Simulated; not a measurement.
**SrLi2MgP2 (built on the sites of a database entry of SrLiP): relaxing the cell for a phonon run**

Task: relax SrLi2MgP2 (built on the sites of a database entry of SrLiP) tightly.

Calculated with an electronic-structure code; DFT PBE, scalar-relativistic, plane waves, norm-conserving pseudopotentials.

The structure was built from a prototype and need not be the compound's stable phase.

### 1. The structure

It takes space group P-3m1 (No. 164, trigonal). Conventional cell: a = 4.098 Å, b = 4.098 Å, c = 7.539 Å, α = 90.00°, β = 90.00°, γ = 120.00°. Li has 3 P at 2.37 Å and 3 Mg at 3.03 Å and 3 Sr at 3.03 Å nearest. Mg has 6 P at 3.03 Å and 6 Li at 3.03 Å nearest. Nearest to Sr lie 6 P at 3.03 Å and 6 Li at 3.03 Å. Nearest to P lie 3 Li at 2.37 Å and 3 Sr at 3.03 Å and 3 Mg at 3.03 Å. Farther neighbours are not listed.

### 2. Probe on a coarse mesh

First a cheap look: the gap decides the mesh and the occupations, the pressure tells how far the cell has to move.

input.yaml reads:

```yaml
crystal:
  lattice:
    - [4.09838, 0.0, 0.0]
    - [-2.04919, 3.5493, 0.0]
    - [0.0, 0.0, 7.53921]
  atoms:
    - { symbol: Li, position: [0.33333333, 0.66666667, 0.25] }
    - { symbol: Li, position: [0.66666667, 0.33333333, 0.75] }
    - { symbol: Mg, position: [0.0, 0.0, 0.0] }
    - { symbol: Sr, position: [0.0, 0.0, 0.5] }
    - { symbol: P, position: [0.33333333, 0.66666667, 0.75] }
    - { symbol: P, position: [0.66666667, 0.33333333, 0.25] }
kpoints:
  mp_grid: { grid: [6, 6, 4] }
hamiltonian:
  xc: pbe
  pseudopotentials: { kind: nc }
scf:
  occupations: { method: gaussian, width: 0.1 }
output:
  forces: true
  stress: true
  eigenvalues: true
```

Launch:

```bash
$ dft run input.yaml --threads 8 --pin off --max-ram 14336MiB --backend cpu --events-out ev --progress --plain --runs-dir out
```

Numbers of over 12 decimals in the logs are rounded to 6 here.

Output:

```text
Engine: dft, x86_64-unknown-linux-gnu
Pseudopotentials: kind: nc
Pseudopotential: Li, nc, valence charge 3, recommended cutoff 1034.032677 eV (normal), Li.nc.paw
Pseudopotential: Mg, nc, valence charge 10, recommended cutoff 1142.878222 eV (normal), Mg.nc.paw
[...]
k-point 0: bands = [... 14 lower, 5.6576, 6.1519, 6.4881, 6.4881, 8.0284, 9.6768, 9.6768, 9.7608, ... 1 higher]
  k-point 1: bands = [... 14 lower, 5.7084, 5.7084, 6.4028, 6.4028, 9.1943, 9.5370, 9.5371, 9.7491, ... 1 higher]
  k-point 2: bands = [... 14 lower, 5.7732, 5.7732, 6.3049, 6.3049, 9.4257, 9.4257, 9.7299, 10.4210, ... 1 higher]
  k-point 23: bands = [... 14 lower, 4.1274, 4.1274, 5.4421, 5.4421, 8.4518, 8.4518, 9.4998, 10.7300, ... 1 higher]
[key lines of the parts left out:]
SCF converged after 8 iterations
Free energy (F): -3322.712735 eV
Fermi energy:    6.940175 eV
P = ⅓ Tr σ = 3.6184 GPa (36.184 kbar)
```

Wall time 2.7 s (8 threads of Intel Xeon Platinum 8488C (Sapphire Rapids), shared host); peak memory 1 GiB; 12 s of CPU time.

This step gave:

| Item | Value |
| --- | --- |
| pressure | 3.618 GPa |
| gap on the k-mesh | 0.9086 eV |
| volume per atom | 18.28 Å³ |
| direct gap on mesh | 1.498 eV |

The coarse mesh shows a gap of 0.91 eV and a pressure of 3.6 GPa.

### 3. Coarse relaxation

A rough relaxation comes first, because large forces or stress need no tight tolerances yet.

Changes to input.yaml since step 2:

```diff
@@ -23 +23,6 @@
   eigenvalues: true
+relax:
+  adjacent_minimum: "off"
+  f_tol: 0.05
+  max_steps: 80
+  cell: { stress_tol: 0.5 }
```

Output:

```text
[...]
Crystal: 6 atoms, lattice volume = 109.668 Å³
Basis set: ecut = 1142.878222 eV, 9677 PW (Γ), exchange–correlation on 96×96×180 points (8 copies of the dense FFT grid, shifted against one another)
Bands: 24, of which v1, the nominal top of the filled ones, is band 18 counted from 1 (17 counted from 0)
Symmetry: 12 space group operations
[...]
k-points: 24 of 144
[...]
cell:  # Å, volume = 111.9547 Å³
    - [4.247914, 0.0, 0.0]
    - [-2.123957, 3.678802, 0]
    - [0.0, 0, 7.164073]
  atoms:
    - { symbol: Li, position: [0.333333, 0.666667, 0.155548] }
    - { symbol: Li, position: [0.666667, 0.333333, 0.844452] }
    - { symbol: Mg, position: [0, 0, 0.0] }
    - { symbol: Sr, position: [0, 0, 0.500000] }
    - { symbol: P, position: [0.333333, 0.666667, 0.781903] }
    - { symbol: P, position: [0.666667, 0.333333, 0.218097] }
[key lines of the parts left out:]
SCF converged after 4 iterations
Free energy (F): -3323.609259 eV
Fermi energy:    6.960774 eV
P = ⅓ Tr σ = -0.0757 GPa (-0.757 kbar)
```

Elapsed: 12 s, on 8 threads; peak memory 1.1 GiB; 82 s of CPU time.

Step by step:

```csv
step,energy less that of the first step (eV),largest force component (eV/Å),pressure (GPa),volume (Å³)
1,0.0000,0.9107,3.62,109.67
2,-0.5278,0.5921,-0.07,113.67
3,-0.7389,0.4026,-0.29,113.15
4,-0.8684,0.2019,0.00,111.82
5,-0.8897,0.1096,0.19,111.50
6,-0.8958,0.0425,-0.10,111.95
7*,-0.8965,0.0426,-0.08,111.95
```

Relaxation steps marked * repeat the geometry before them on a plane-wave basis chosen anew for their cell, so energy and pressure can jump there.

Forces are held to the 12 operations that the run works with; a distortion that breaks them can't arise in this run.

```csv
"conventional cell, symmetrised",before,after,change
a (Å),4.098,4.248,+3.6 %
b (Å),4.098,4.248,+3.6 %
c (Å),7.539,7.164,-5.0 %
volume (Å³/atom),18.28,18.66,+2.1 %
```

The atoms that moved most (Å, as changes of fractional coordinates times the final cell):

```
atom     dx     dy      dz  length
 Li2  0.000  0.000   0.677   0.677
 Li1  0.000  0.000  -0.677   0.677
  P5  0.000  0.000   0.229   0.229
  P6  0.000  0.000  -0.229   0.229
```

The relaxed structure:

```cif
data_structure
_symmetry_space_group_name_H-M 'P 1'
_symmetry_Int_Tables_number 1
_cell_length_a 4.2479
_cell_length_b 4.2479
_cell_length_c 7.1641
_cell_angle_alpha 90.000
_cell_angle_beta 90.000
_cell_angle_gamma 120.000
_cell_volume 111.95
loop_
_atom_site_label
_atom_site_type_symbol
_atom_site_fract_x
_atom_site_fract_y
_atom_site_fract_z
_atom_site_occupancy
Li1 Li 0.33333 0.66667 0.15555 1
Li2 Li 0.66667 0.33333 0.84445 1
Mg3 Mg 0.00000 0.00000 0.00000 1
Sr4 Sr 0.00000 0.00000 0.50000 1
P5 P 0.33333 0.66667 0.78190 1
P6 P 0.66667 0.33333 0.21810 1
```

Numbers from this step:

* pressure: -0.07568 GPa
* gap on the k-mesh: 0.8175 eV
* volume per atom: 18.66 Å³
* direct gap on mesh: 1.916 eV

In this step the volume went from 18.28 to 18.66 Å³/atom.

### 4. Bringing the structure to rest

The cell and atoms are relaxed, since residual forces and stress would shift the frequencies.

input.yaml reads:

```yaml
crystal:
  lattice:
    - [4.2479143976, 0.0, 0.0]
    - [-2.1239571988, 3.6788017814, 0.0]
    - [0.0, 0.0, 7.1640730123]
  atoms:
    - { symbol: Li, position: [0.3333333333, 0.6666666667, 0.155547723] }
    - { symbol: Li, position: [0.6666666667, 0.3333333333, 0.844452277] }
    - { symbol: Mg, position: [0.0, 0.0, 0.0] }
    - { symbol: Sr, position: [0.0, 0.0, 0.5] }
    - { symbol: P, position: [0.3333333333, 0.6666666667, 0.7819032142] }
    - { symbol: P, position: [0.6666666667, 0.3333333333, 0.2180967858] }
kpoints:
  mp_grid: { grid: [6, 6, 4] }
hamiltonian:
  xc: pbe
  pseudopotentials: { kind: nc }
scf:
  occupations: { method: gaussian, width: 0.02 }
output:
  forces: true
  stress: true
  eigenvalues: true
  write_density: true
  write_potential: true
  elf: true
  volumetric_format: npy
relax:
  adjacent_minimum: "off"
  f_tol: 0.005
  max_steps: 80
  cell: { stress_tol: 0.05 }
```

Output:

```text
[...]
Crystal: 6 atoms, lattice volume = 111.955 Å³
Basis set: ecut = 1142.878222 eV, 9825 PW (Γ), exchange–correlation on 96×96×160 points (8 copies of the dense FFT grid, shifted against one another)
Bands: 24, of which v1, the nominal top of the filled ones, is band 18 counted from 1 (17 counted from 0)
Symmetry: 12 space group operations
[...]
k-points: 24 of 144
[...]
SCF iter   1: F=—  HF=-3323.820933 eV  |F-HF|=—  |Δ(HF+E_count)|=         —  Δρ=2.44e-2  dr2=9.41e-1  ethr=3.10e-3  ⟨swp⟩=9.0  Hψ=3543  notcnv=0
[...]
SCF iter   8: F=-3323.609259 eV  HF=-3323.609259 eV  |F-HF|=1.75e-10  |Δ(HF+E_count)|=   4.12e-8  Δρ=1.94e-6  dr2=2.59e-9  ethr=2.78e-10  ⟨swp⟩=18.7  Hψ=5200  notcnv=0
SCF 1 converged in 8 iterations: F = -3323.609259 eV  dr2 = 2.59e-9
relax step   1: F+E_penalty+E_count = -3323.60925855 eV  Δ(F+E_penalty+E_count) = +0.000e0 eV  max|allowed force component| = 4.256e-2 eV/Å  Δτ_max = 0.0000 Å  P = -0.076 GPa  Ω = 111.955 Å³  (8 SCF iters, dr2 threshold 1.00e-7 eV, accepted)
Crystal: 6 atoms, lattice volume = 111.848 Å³
[...]
SCF iter   4: F=-3323.609318 eV  HF=-3323.609318 eV  |F-HF|=4.94e-9  |Δ(HF+E_count)|=   1.25e-7  Δρ=5.75e-6  dr2=3.29e-8  ethr=3.15e-10  ⟨swp⟩=11.4  Hψ=4875  notcnv=0
SCF 2 converged in 4 iterations: F = -3323.609318 eV  dr2 = 3.29e-8
relax step   2: F+E_penalty+E_count = -3323.60931802 eV  Δ(F+E_penalty+E_count) = -5.947e-5 eV  max|allowed force component| = 4.054e-2 eV/Å  Δτ_max = 0.0115 Å  P = -0.007 GPa  Ω = 111.848 Å³  energy of the carried Pulay correction = +6.601e-6 eV  (4 SCF iters, dr2 threshold 1.13e-7 eV, accepted)
Crystal: 6 atoms, lattice volume = 111.836 Å³
[...]
SCF iter   4: F=-3323.609591 eV  HF=-3323.609591 eV  |F-HF|=4.16e-10  |Δ(HF+E_count)|=   5.21e-8  Δρ=2.23e-6  dr2=5.50e-9  ethr=2.85e-10  ⟨swp⟩=13.1  Hψ=4502  notcnv=0
SCF 3 converged in 4 iterations: F = -3323.609591 eV  dr2 = 5.50e-9
relax step   3: F+E_penalty+E_count = -3323.60959148 eV  Δ(F+E_penalty+E_count) = -2.735e-4 eV  max|allowed force component| = 2.308e-3 eV/Å  Δτ_max = 0.0057 Å  P = -0.011 GPa  Ω = 111.836 Å³  energy of the carried Pulay correction = +7.333e-6 eV  (4 SCF iters, dr2 threshold 1.03e-7 eV, accepted)
[...]
SCF iter   1: F=—  HF=-3323.609794 eV  |F-HF|=—  |Δ(HF+E_count)|=         —  Δρ=3.93e-6  dr2=8.01e-9  ethr=7.51e-7  ⟨swp⟩=4.2  Hψ=5459  notcnv=0
eigensolver tolerance schedule: the retry pair's looser diagonalisation over-reported the residual by 33748.61 of it (diagonalisation noise at an unbounded share of the residual, at the tolerance the schedule requests for it); recorded, not acted on — ethr = c·dr2/N_el stays at c = 1.0e-1
[...]
SCF iter   2: F=—  HF=-3323.609586 eV  |F-HF|=—  |Δ(HF+E_count)|=   2.08e-4  Δρ=2.71e-6  dr2=3.43e-9  ethr=2.22e-11  ⟨swp⟩=4.4  Hψ=1775  notcnv=0
[...]
SCF iter   5: F=-3323.609586 eV  HF=-3323.609586 eV  |F-HF|=1.23e-11  |Δ(HF+E_count)|=  1.77e-11  Δρ=3.50e-7  dr2=3.12e-11  ethr=1.00e-12  ⟨swp⟩=7.9  Hψ=3127  notcnv=0
SCF 4 converged in 5 iterations: F = -3323.609586 eV  dr2 = 3.12e-11
relax step   4: F+E_penalty+E_count = -3323.60958559 eV  Δ(F+E_penalty+E_count) = +5.894e-6 eV  max|allowed force component| = 2.309e-3 eV/Å  Δτ_max = 0.0000 Å  P = -0.012 GPa  Ω = 111.836 Å³  stress off target by 1.37e-2 GPa  SCF on the basis re-selected at this cell (its energy is not comparable with the rows above)  (5 SCF iters)
basis re-selected at this cell: Δ(F+E_penalty+E_count) = +5.894e-6 eV, ΔP = -0.000 GPa vs the last step (what re-selecting the basis moved, of the pressure what is left beyond the Pulay correction that the steps carried, after the strain that the cell walked since its last selection, with what the two solves' SCF thresholds leave and, on support functions, any second-order correction that the steps lacked; it is no m [...]
SCF converged after 5 iterations
Free energy (F): -3323.609586 eV
[...]
Internal energy: -3323.609586 eV  (E = F + TS)
E sigma→0 (E₀):  -3323.609586 eV
Fermi energy:    6.979977 eV
[...]
--- Forces (eV/Å), atoms counted from 1 ---
  atom   1  Li    -0.00000000    -0.00000000    -0.00230942
  atom   2  Li     0.00000000     0.00000000     0.00230942
  atom   3  Mg     0.00000000    -0.00000000     0.00000000
  atom   4  Sr    -0.00000000     0.00000000     0.00000000
  atom   5  P      0.00000000     0.00000000    -0.00013713
  atom   6  P      0.00000000    -0.00000000     0.00013713
  max |Σ_I F_I| component: 1.85e-17 eV/Å
--- Stress (GPa, compression-positive) ---
       -0.010634       0.000000       0.000000
        0.000000      -0.010634       0.000000
        0.000000       0.000000      -0.013703
  P = ⅓ Tr σ = -0.0117 GPa (-0.117 kbar)
--- Band table (eV; the first three rows and the last of 24) ---
  k-point 0: bands = [... 14 lower, 5.3526, 6.2679, 6.2679, 6.5784, 8.4928, 8.7716, 9.7289, 9.7289, ... 2 higher]
  k-point 1: bands = [... 14 lower, 5.4523, 5.6143, 6.0941, 6.0941, 8.7438, 9.2891, 9.3576, 9.3576, ... 2 higher]
  k-point 2: bands = [... 14 lower, 5.6648, 5.6648, 5.8141, 5.8141, 8.8256, 9.1430, 9.1430, 9.4001, ... 2 higher]
  k-point 23: bands = [... 14 lower, 3.7228, 3.7228, 5.3202, 5.3202, 9.0409, 9.0409, 10.1255, 10.8235, ... 2 higher]
--- Relaxed structure (3 steps of the walk, 3 accepted, 1 SCFs on fresh bases) ---
[...]
cell:  # Å, volume = 111.8363 Å³
    - [4.248055, 0, -5.14051403126078e-19]
    - [-2.124027, 3.678924, 2.5702570156303663e-19]
    - [-8.669435020071884e-19, 0, 7.156027]
  atoms:
    - { symbol: Li, position: [0.333333, 0.666667, 0.155570] }
    - { symbol: Li, position: [0.666667, 0.333333, 0.844430] }
    - { symbol: Mg, position: [0, 0, 0] }
    - { symbol: Sr, position: [0, 0, 0.500000] }
    - { symbol: P, position: [0.333333, 0.666667, 0.782721] }
    - { symbol: P, position: [0.666667, 0.333333, 0.217279] }
```

Wall time 6.1 s (8 threads); peak memory 1.1 GiB; 44 s of CPU time.

Relaxation path:

```
step  energy less that of the first step (eV)  largest force component (eV/Å)  pressure (GPa)  volume (Å³)
   1                                   0.0000                          0.0426           -0.08       111.95
   2                                  -0.0001                          0.0405           -0.01       111.85
   3                                  -0.0003                          0.0023           -0.01       111.84
  4*                                  -0.0003                          0.0023           -0.01       111.84
```

Relaxation steps marked * repeat the geometry before them on a plane-wave basis chosen anew for their cell, so energy and pressure can jump there.

The run keeps the 12 symmetry operations that it works with, so distortions that break them were not tested.

| conventional cell, symmetrised | before | after | change |
| --- | --- | --- | --- |
| a (Å) | 4.248 | 4.248 | +0.0 % |
| b (Å) | 4.248 | 4.248 | +0.0 % |
| c (Å) | 7.164 | 7.156 | -0.1 % |
| volume (Å³/atom) | 18.66 | 18.64 | -0.1 % |

Final coordinates:

```xyz
6
Lattice="4.2481 0.0000 0.0000 -2.1240 3.6789 0.0000 0.0000 0.0000 7.1560" Properties=species:S:1:pos:R:3 pbc="T T T"
Li    0.0000    2.4526    1.1133
Li    2.1240    1.2263    6.0428
Mg    0.0000    0.0000    0.0000
Sr    0.0000    0.0000    3.5780
P     0.0000    2.4526    5.6012
P     2.1240    1.2263    1.5549
```

This step gave:

```
pressure           : -0.01166 GPa
gap on the k-mesh  : 0.8036 eV
volume per atom    : 18.64 Å³
direct gap on mesh : 1.914 eV
```

Electrostatic potential energy in the ac plane at fractional y = 0.333, with atoms of Li and P within 0.2 Å of it. With pseudopotentials it is smooth inside the atoms' cores, unlike the true potential.

Ten even steps from '_' (-53 eV) to '@' (9 eV), each cell a mean:
```
@@@@@@@@@@@@@@@@@@@@@@@@@@@@
@@@@@@@@@@@@@@@@%%####%%@@@@
@@@@@@@@@@@@@@%%******##@@@@
@@@@@@@@@@@@@@%%**==**##@@@@
@@@@@@@@@@@@@@%%##****%%@@@@
@@@@@@@@@@@@@@@@%%%%%%@@@@@@
@@@@@@@@@@@@@@@@@@@@@@@@@@@@
@@@@@@@@@@@@@@@@@@@@@@@@@@@@
@@@@@@@@@@@@@@@@@@@@@@@@@@@@
@@@@@@@@@@@@@@@@@@@@@@@@@@@@
@@%%%%%%@@@@@@@@@@@@@@@@@@@@
@@%%%%%%@@@@@@@@@@@@@@@@@@@@
@@@@%%@@@@@@@@@@@@@@@@@@@@@@
@@@@@@@@@@@@@@@@@@@@@@@@@@@@
@@@@@@@@@@@@@@@@%%%%%%@@@@@@
@@@@@@@@@@@@@@%%**==++##@@@@
@@@@@@@@@@@@%%++______--%%@@
@@@@@@@@@@@@%%--______::##@@
@@@@@@@@@@@@%%==______::##@@
@@@@@@@@@@@@@@##==::--**%%@@
@@@@@@@@@@@@@@@@%%##%%%%@@@@
@@@@@@@@@@@@@@@@@@@@@@@@@@@@
@@@@@@@@@@@@@@@@@@@@@@@@@@@@
```
Columns run along a (4.2 Å; values clipped at the 3rd and 97th percentile), rows up along c (7.2 Å). Atoms in or near the plane, at fractional coordinates: Li at (0.67, 0.84), P at (0.67, 0.22).

(Continued in part 2 of 2.)

[Logs are printed without paths, hosts, clocks, repeated set-up lines and the standing remarks that a program may print on its own settings, such as how far it seeks lower states.]

[Hosts, paths, dates, database ids (printed as entryN), source tags and the programs' standing remarks are cut or masked in the printed files.]
